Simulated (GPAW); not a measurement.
# FeB2W2 (Immm): the Fe K absorption edge

What does one-electron theory with a core hole give for the Fe K edge of FeB2W2 (Immm)?

Calculated with GPAW 26.7.0; X-ray absorption from dipole matrix elements to empty bands, plane-wave PAW LDA, without spin-orbit coupling.

Most raw output is cut from this account.

### Step 1. Starting point

It takes space group Immm (No. 71, orthorhombic). The conventional cell has a = 3.152 Å, b = 4.563 Å, c = 7.099 Å, α = 90.00°, β = 90.00°, γ = 90.00°. Nearest to W lie 6 B at 2.34 to 2.50 Å. Nearest to Fe lie 4 B at 2.07 Å. Nearest to B lie 1 B at 1.89 Å and 2 Fe at 2.07 Å and 6 W at 2.34 to 2.50 Å. Farther neighbours are not listed.

### Step 2. Ground state of the crystal

The ground state comes first: it tells whether the system has a gap, which decides how the excited electron is treated.

File scf.py:

```python
import numpy as np
from ase import Atoms
from ase.parallel import parprint, paropen
from gpaw import GPAW, PW, FermiDirac, Mixer, MixerDif, setup_paths
from gpaw.test import gen
setup_paths.insert(0, '.')
gen('Fe', name='nch1s', xcname='LDA', corehole=(1, 0, 0), write_xml=True)
from gpaw.mpi import world
world.barrier()

atoms = Atoms('W2FeB2',
    cell=[[-1.57602716, 2.28139065, 3.54961874],
     [1.57602716, -2.28139065, 3.54961874],
     [1.57602716, 2.28139065, -3.54961874]],
    scaled_positions=[[0.29680223, 0.79680223, 0.5],
     [0.70319777, 0.20319777, 0.5],
     [0, 0, 0],
     [0.2934348, 0.5, 0.7934348],
     [0.7065652, 0.5, 0.2065652]],
    magmoms=[0.0, 0.0, 4.0, 0.0, 0.0],
    pbc=True)
atoms.calc = calc = GPAW(legacy_gpaw=True, mode=PW(430), xc='LDA', setups={2: 'nch1s'},
    kpts={'size': (9, 9, 9), 'gamma': True}, occupations=FermiDirac(0.05),
    charge=0, mixer=MixerDif(0.05, 8, 50), maxiter=150,
    convergence={'density': 0.0001}, txt='scf.txt')
energy = atoms.get_potential_energy() + calc.get_reference_energy()
ef = calc.get_fermi_level()
out = dict(energy=energy, fermi=ef, forces=atoms.get_forces().tolist(), magmoms=atoms.get_magnetic_moments().tolist())
parprint(f'all-electron energy {energy:.4f} eV, Fermi level {ef:.4f} eV')
ev = np.array([[calc.get_eigenvalues(k, s) for k in range(len(calc.get_ibz_k_points()))] for s in range(calc.get_number_of_spins())])
out['homo'], out['lumo'], out['counts'] = ev[ev < ef].max(), ev[ev > ef].min(), sorted(set((ev < ef).sum((0, 2)).tolist()))
out['filled'] = (ev[:, 0] < ef).sum(1).tolist()
import json
with paropen('out.json', 'w') as f:
    json.dump(out, f)
```

Run with:

```bash
$ OMP_NUM_THREADS=1 mpirun -n 4 gpaw python scf.py
```

The job ended after 2.1 min (4 MPI ranks of Arm Neoverse V1, shared host; peak memory 0.36 GiB; 8.4 min of CPU time).

The mesh shows no gap, so the system is treated as a metal and the core electron is put at the Fermi level (neutral cell).

### Step 3. Reference energy of the supercell

The photon energy needs a difference of total energies, so the cell and mesh of the coming hole run are first run without a hole.

File scf.py:

```python
import numpy as np
from ase import Atoms
from ase.parallel import parprint, paropen
from gpaw import GPAW, PW, FermiDirac, Mixer, MixerDif, setup_paths
from gpaw.test import gen
setup_paths.insert(0, '.')
gen('Fe', name='nch1s', xcname='LDA', corehole=(1, 0, 0), write_xml=True)
from gpaw.mpi import world
world.barrier()

atoms = Atoms('W10Fe5B10',
    cell=[[4.72808148, 2.28139065, -3.54961874],
     [-4.72808148, -2.28139065, -3.54961874],
     [-6.30410864, 4.5627813, 0]],
    scaled_positions=[[0.80319777, 0.60319777, 0.9],
     [0.40319777, 0.00319777, 0.3],
     [0.60319777, 0.80319777, 0.1],
     [0.20319777, 0.20319777, 0.5],
     [0.00319777, 0.40319777, 0.7],
     [0.99680223, 0.59680223, 0.3],
     [0.59680223, 0.99680223, 0.7],
     [0.79680223, 0.79680223, 0.5],
     [0.39680223, 0.19680223, 0.9],
     [0.19680223, 0.39680223, 0.1],
     [0, 0, 0],
     [0.6, 0.4, 0.4],
     [0.8, 0.2, 0.2],
     [0.4, 0.6, 0.6],
     [0.2, 0.8, 0.8],
     [0.21737392, 0.78262608, 0.07606088],
     [0.81737392, 0.18262608, 0.47606088],
     [0.01737392, 0.98262608, 0.27606088],
     [0.61737392, 0.38262608, 0.67606088],
     [0.41737392, 0.58262608, 0.87606088],
     [0.58262608, 0.41737392, 0.12393912],
     [0.18262608, 0.81737392, 0.52393912],
     [0.38262608, 0.61737392, 0.32393912],
     [0.98262608, 0.01737392, 0.72393912],
     [0.78262608, 0.21737392, 0.92393912]],
    magmoms=[0.0, 0.0, 0.0, 0.0, 0.0, 0.0, 0.0, 0.0, 0.0, 0.0, 4.0, 4.0, 4.0, 4.0, 4.0, 0.0, 0.0, 0.0, 0.0, 0.0, 0.0, 0.0, 0.0, 0.0, 0.0],
    pbc=True)
atoms.calc = calc = GPAW(legacy_gpaw=True, mode=PW(430), xc='LDA', setups={10: 'nch1s'},
    kpts={'size': (3, 3, 3), 'gamma': True}, occupations=FermiDirac(0.1),
    charge=0, mixer=MixerDif(0.05, 8, 50), maxiter=150,
    convergence={'density': 0.0001}, txt='scf.txt')
energy = atoms.get_potential_energy() + calc.get_reference_energy()
ef = calc.get_fermi_level()
out = dict(energy=energy, fermi=ef, forces=atoms.get_forces().tolist(), magmoms=atoms.get_magnetic_moments().tolist())
parprint(f'all-electron energy {energy:.4f} eV, Fermi level {ef:.4f} eV')
ev = np.array([[calc.get_eigenvalues(k, s) for k in range(len(calc.get_ibz_k_points()))] for s in range(calc.get_number_of_spins())])
out['homo'], out['lumo'], out['counts'] = ev[ev < ef].max(), ev[ev > ef].min(), sorted(set((ev < ef).sum((0, 2)).tolist()))
out['filled'] = (ev[:, 0] < ef).sum(1).tolist()
import json
with paropen('out.json', 'w') as f:
    json.dump(out, f)
```

Elapsed: 4.9 min, on 4 MPI ranks; peak memory 0.53 GiB.

Reference energy: -4564843.019 eV with the cores included.

### Step 4. Spectrum with XCH, Fe atom 3

The holes are 6.3 Å apart. In GPAW the data set carries the hole's charge, so charge=0 means a charged cell and charge=-1 a neutral one. The excited electron is kept in the cell, where it fills the lowest empty states and screens the hole. After the field has converged, empty bands are computed with the density fixed and the dipole matrix elements are summed.

The absorber has 4 B at 2.07 Å (distorted square planar, site symmetry mmm).

File xas.py:

```python
import numpy as np
from ase import Atoms
from ase.parallel import parprint, paropen
from gpaw import GPAW, PW, FermiDirac, Mixer, MixerDif, setup_paths
from gpaw.test import gen
setup_paths.insert(0, '.')
gen('Fe', name='fch1s', xcname='LDA', corehole=(1, 0, 1), write_xml=True)
from gpaw.mpi import world
world.barrier()

atoms = Atoms('W10Fe5B10',
    cell=[[4.72808148, 2.28139065, -3.54961874],
     [-4.72808148, -2.28139065, -3.54961874],
     [-6.30410864, 4.5627813, 0]],
    scaled_positions=[[0.80319777, 0.60319777, 0.9],
     [0.40319777, 0.00319777, 0.3],
     [0.60319777, 0.80319777, 0.1],
     [0.20319777, 0.20319777, 0.5],
     [0.00319777, 0.40319777, 0.7],
     [0.99680223, 0.59680223, 0.3],
     [0.59680223, 0.99680223, 0.7],
     [0.79680223, 0.79680223, 0.5],
     [0.39680223, 0.19680223, 0.9],
     [0.19680223, 0.39680223, 0.1],
     [0, 0, 0],
     [0.6, 0.4, 0.4],
     [0.8, 0.2, 0.2],
     [0.4, 0.6, 0.6],
     [0.2, 0.8, 0.8],
     [0.21737392, 0.78262608, 0.07606088],
     [0.81737392, 0.18262608, 0.47606088],
     [0.01737392, 0.98262608, 0.27606088],
     [0.61737392, 0.38262608, 0.67606088],
     [0.41737392, 0.58262608, 0.87606088],
     [0.58262608, 0.41737392, 0.12393912],
     [0.18262608, 0.81737392, 0.52393912],
     [0.38262608, 0.61737392, 0.32393912],
     [0.98262608, 0.01737392, 0.72393912],
     [0.78262608, 0.21737392, 0.92393912]],
    magmoms=[0.0, 0.0, 0.0, 0.0, 0.0, 0.0, 0.0, 0.0, 0.0, 0.0, 4.0, 4.0, 4.0, 4.0, 4.0, 0.0, 0.0, 0.0, 0.0, 0.0, 0.0, 0.0, 0.0, 0.0, 0.0],
    pbc=True)
atoms.calc = calc = GPAW(legacy_gpaw=True, mode=PW(430), xc='LDA', setups={10: 'fch1s'},
    kpts={'size': (3, 3, 3), 'gamma': True}, occupations=FermiDirac(0.1),
    charge=-1, mixer=MixerDif(0.05, 8, 50), maxiter=150,
    convergence={'density': 0.0001}, txt='scf.txt')
energy = atoms.get_potential_energy() + calc.get_reference_energy()
ef = calc.get_fermi_level()
out = dict(energy=energy, fermi=ef, forces=atoms.get_forces().tolist(), magmoms=atoms.get_magnetic_moments().tolist())
parprint(f'all-electron energy {energy:.4f} eV, Fermi level {ef:.4f} eV')
ev = np.array([[calc.get_eigenvalues(k, s) for k in range(len(calc.get_ibz_k_points()))] for s in range(calc.get_number_of_spins())])
out['homo'], out['lumo'], out['counts'] = ev[ev < ef].max(), ev[ev > ef].min(), sorted(set((ev < ef).sum((0, 2)).tolist()))
out['filled'] = (ev[:, 0] < ef).sum(1).tolist()

from ase.units import Ha
from gpaw.xas import dipole_matrix_elements
nb = int(calc.get_number_of_electrons() / 2) + 229
top, nb = nb, nb + 8 + nb // 12
nscf = calc.fixed_density(kpts={'size': (3, 3, 3), 'gamma': True}, nbands=nb,
    convergence={'bands': top, 'eigenstates': 1e-5}, maxiter=60, txt='nscf.txt')
cell = atoms.cell.array
ops = [cell.T @ U.T @ np.linalg.inv(cell.T) for U in nscf.wfs.kd.symmetry.op_scc]
E = np.arange(-6, 34, 0.1)
fwhm = np.interp(E, [4, 25], [1.25, 3.5])
Y, X, zero, highest = 0, 0, 1e9, 1e9
for spin in range(nscf.get_number_of_spins()):
    wfs = nscf.wfs
    A = dipole_matrix_elements(wfs.setups[10])
    eps = np.zeros((wfs.kd.nibzkpts, nb))
    d = np.zeros((3, A.shape[1], wfs.kd.nibzkpts, nb), complex)
    for kpt in wfs.kpt_u:
        if kpt.s == spin and 10 in kpt.P_ani:
            eps[kpt.k] = kpt.eps_n * Ha
            d[:, :, kpt.k] = (kpt.weight * wfs.nspins / 2) ** 0.5 * np.inner(A, kpt.P_ani[10])
    world.sum(eps)
    world.sum(d)
    T = np.einsum('amkn,bmkn->abkn', d, d.conj()).real
    T = sum(np.einsum('ai,ijkn,bj->abkn', R, T, R) for R in ops) / len(ops)
    empty = eps > ef
    zero, highest = min(zero, eps[empty].min()), min(highest, eps[:, top - 1].min())
    lines = [(eps, T, empty)] if spin == 0 else lines + [(eps, T, empty)]
for eps, T, empty in lines:
    f = np.einsum('aakn->akn', T).reshape(3, -1)
    x = eps.ravel() - zero
    w = np.interp(x, E, fwhm) / 2.35482
    g = np.exp(-0.5 * ((E[:, None] - x) / w) ** 2) / (w * (2 * np.pi) ** 0.5)
    Y = Y + (f * empty.ravel()) @ g.T
    X = X + (f * ~empty.ravel()) @ g.T
out.update(E=E.round(2).tolist(), xas=Y.tolist(), xes=X.tolist(), zero=zero, valid=highest - zero, nk=len(eps), nb=nb)
for i in range(0, len(E), 10):
    parprint(f'{E[i]:7.2f}', *(f'{v:10.3e}' for v in Y[:, i]))
import json
with paropen('out.json', 'w') as f:
    json.dump(out, f)
```

Run with:

```bash
$ OMP_NUM_THREADS=1 mpirun -n 4 gpaw python xas.py
```

Run time: 15 min. Hardware: 4 MPI ranks; peak memory 0.82 GiB.

The Fe K spectrum, Fe atom 3, excited-electron core hole (neutral cell) (energy from the lowest empty level; intensity scaled to a mean of 1 over the first 20 eV; polarised curves are means over the symmetry-equivalent atoms):

```
E (eV)  isotropic  ε ∥ x  ε ∥ y  ε ∥ z
  -2.0       0.00   0.00   0.00   0.00
  -1.5       0.00   0.00   0.00   0.00
  -1.0       0.01   0.02   0.00   0.01
  -0.5       0.06   0.14   0.01   0.04
   0.0       0.18   0.39   0.04   0.11
   0.5       0.28   0.59   0.07   0.19
   1.0       0.28   0.53   0.08   0.24
   1.5       0.27   0.39   0.11   0.30
   2.0       0.26   0.31   0.16   0.32
   2.5       0.27   0.31   0.24   0.27
   3.0       0.31   0.36   0.40   0.18
   3.5       0.39   0.47   0.57   0.13
   4.0       0.47   0.66   0.63   0.13
   4.5       0.56   0.94   0.55   0.17
   5.0       0.57   1.06   0.44   0.21
   5.5       0.49   0.85   0.38   0.23
   6.0       0.39   0.56   0.38   0.24
   6.5       0.35   0.37   0.38   0.29
   7.0       0.38   0.30   0.37   0.46
   7.5       0.45   0.29   0.37   0.69
   8.0       0.52   0.29   0.35   0.93
   8.5       0.58   0.29   0.34   1.11
   9.0       0.63   0.30   0.37   1.21
   9.5       0.66   0.33   0.43   1.23
  10.0       0.69   0.39   0.49   1.20
  10.5       0.76   0.46   0.60   1.21
  11.0       0.87   0.53   0.78   1.30
  11.5       1.01   0.59   1.02   1.42
  12.0       1.13   0.64   1.23   1.51
  12.5       1.20   0.69   1.38   1.55
  13.0       1.26   0.77   1.48   1.54
  13.5       1.34   0.90   1.60   1.52
  14.0       1.47   1.10   1.76   1.54
  14.5       1.64   1.33   1.95   1.64
  15.0       1.82   1.55   2.10   1.81
  15.5       1.98   1.69   2.20   2.03
  16.0       2.08   1.76   2.25   2.25
  16.5       2.13   1.75   2.24   2.41
  17.0       2.13   1.72   2.18   2.48
  17.5       2.07   1.70   2.07   2.45
  18.0       1.99   1.72   1.92   2.33
  18.5       1.89   1.77   1.77   2.14
  19.0       1.79   1.84   1.64   1.89
  19.5       1.69   1.92   1.56   1.61
  20.0       1.61   1.97   1.53   1.34
  20.5       1.54   1.98   1.54   1.11
  21.0       1.49   1.95   1.59   0.94
  21.5       1.45   1.89   1.64   0.83
  22.0       1.42   1.81   1.68   0.77
  22.5       1.39   1.75   1.68   0.75
  23.0       1.37   1.70   1.65   0.75
  23.5       1.36   1.69   1.60   0.78
  24.0       1.35   1.71   1.53   0.82
  24.5       1.36   1.75   1.46   0.86
  25.0       1.37   1.81   1.38   0.91
  25.5       1.37   1.86   1.29   0.97
  26.0       1.37   1.90   1.19   1.02
  26.5       1.37   1.92   1.10   1.08
  27.0       1.35   1.92   1.01   1.12
  27.5       1.33   1.90   0.95   1.15
  28.0       1.30   1.85   0.91   1.15
  28.5       1.28   1.79   0.91   1.15
  29.0       1.26   1.71   0.94   1.13
  29.5       1.25   1.63   1.00   1.11
  30.0       1.25   1.55   1.10   1.10
  30.5       1.26   1.48   1.20   1.10
  31.0       1.27   1.42   1.30   1.11
  31.5       1.29   1.37   1.38   1.12
  32.0       1.30   1.35   1.42   1.14
```

Main maxima below 30 eV (height): 4.8 eV (0.58) and 16.7 eV (2.14). A K edge sees empty p states. The weak features of the first eV are p character mixed into the empty d bands; the main 4p edge lies above them.

The total-energy difference is 7091.23 eV. The tabulated edge of the element is 7112 eV. The functional leaves an error in such absolute values: in the free atom LDA prices this hole 16.1 eV below PBE (computed apart), and PBE is itself good to a few eV.

### Step 5. Spectrum with FCH, Fe atom 3

The holes are 6.3 Å apart. In GPAW the data set carries the hole's charge, so charge=0 means a charged cell and charge=-1 a neutral one. The excited electron is left out and a uniform background balances the charge. After the field has converged, empty bands are computed with the density fixed and the dipole matrix elements are summed.

Changed against the first core-hole run: core hole to FCH.

xas.py: that of step 4 with these lines changed.

```diff
@@ -43,3 +43,3 @@
     kpts={'size': (3, 3, 3), 'gamma': True}, occupations=FermiDirac(0.1),
-    charge=-1, mixer=MixerDif(0.05, 8, 50), maxiter=150,
+    charge=0, mixer=MixerDif(0.05, 8, 50), maxiter=150,
     convergence={'density': 0.0001}, txt='scf.txt')
```

The job ended after 15 min (4 MPI ranks; peak memory 0.82 GiB).

```
E (eV)  first run  this run
  -2.0       0.00      0.00
  -1.0       0.01      0.01
   0.0       0.18      0.17
   1.0       0.28      0.29
   2.0       0.26      0.27
   3.0       0.31      0.30
   4.0       0.47      0.46
   5.0       0.57      0.58
   6.0       0.39      0.42
   7.0       0.38      0.37
   8.0       0.52      0.51
   9.0       0.63      0.62
  10.0       0.69      0.69
  11.0       0.87      0.84
  12.0       1.13      1.11
  13.0       1.26      1.26
  14.0       1.47      1.44
  15.0       1.82      1.79
  16.0       2.08      2.08
  17.0       2.13      2.15
  18.0       1.99      2.04
  19.0       1.79      1.84
  20.0       1.61      1.65
  21.0       1.49      1.52
  22.0       1.42      1.44
  23.0       1.37      1.38
  24.0       1.35      1.36
  25.0       1.37      1.38
  26.0       1.37      1.39
  27.0       1.35      1.37
  28.0       1.30      1.32
  29.0       1.26      1.28
  30.0       1.25      1.26
  31.0       1.27      1.28
  32.0       1.30      1.31
```

The scaled spectrum changes by 2 % r.m.s. The highest intensity below 24 eV goes from 16.7 eV (2.14) to 16.8 eV (2.16).

The photon energy of the zero moves by -0.05 eV.

[end of part 1 of 2]

[Logs are printed without paths, hosts, clocks, repeated set-up lines and the standing remarks that a program may print on its own settings, such as how far it seeks lower states.]

[Hosts, paths, dates, database ids (printed as entryN), source tags and the programs' standing remarks are cut or masked in the printed files.]

[Lists of maxima count a maximum above −3 eV only where it reaches 4 % of the highest in the window and stands out from its surroundings by 2 % of it (1.5 % where it reaches 55 %); shoulders and weaker maxima are passed over, and of the rest the first, up to two pre-edge ones and the few strongest are named.]
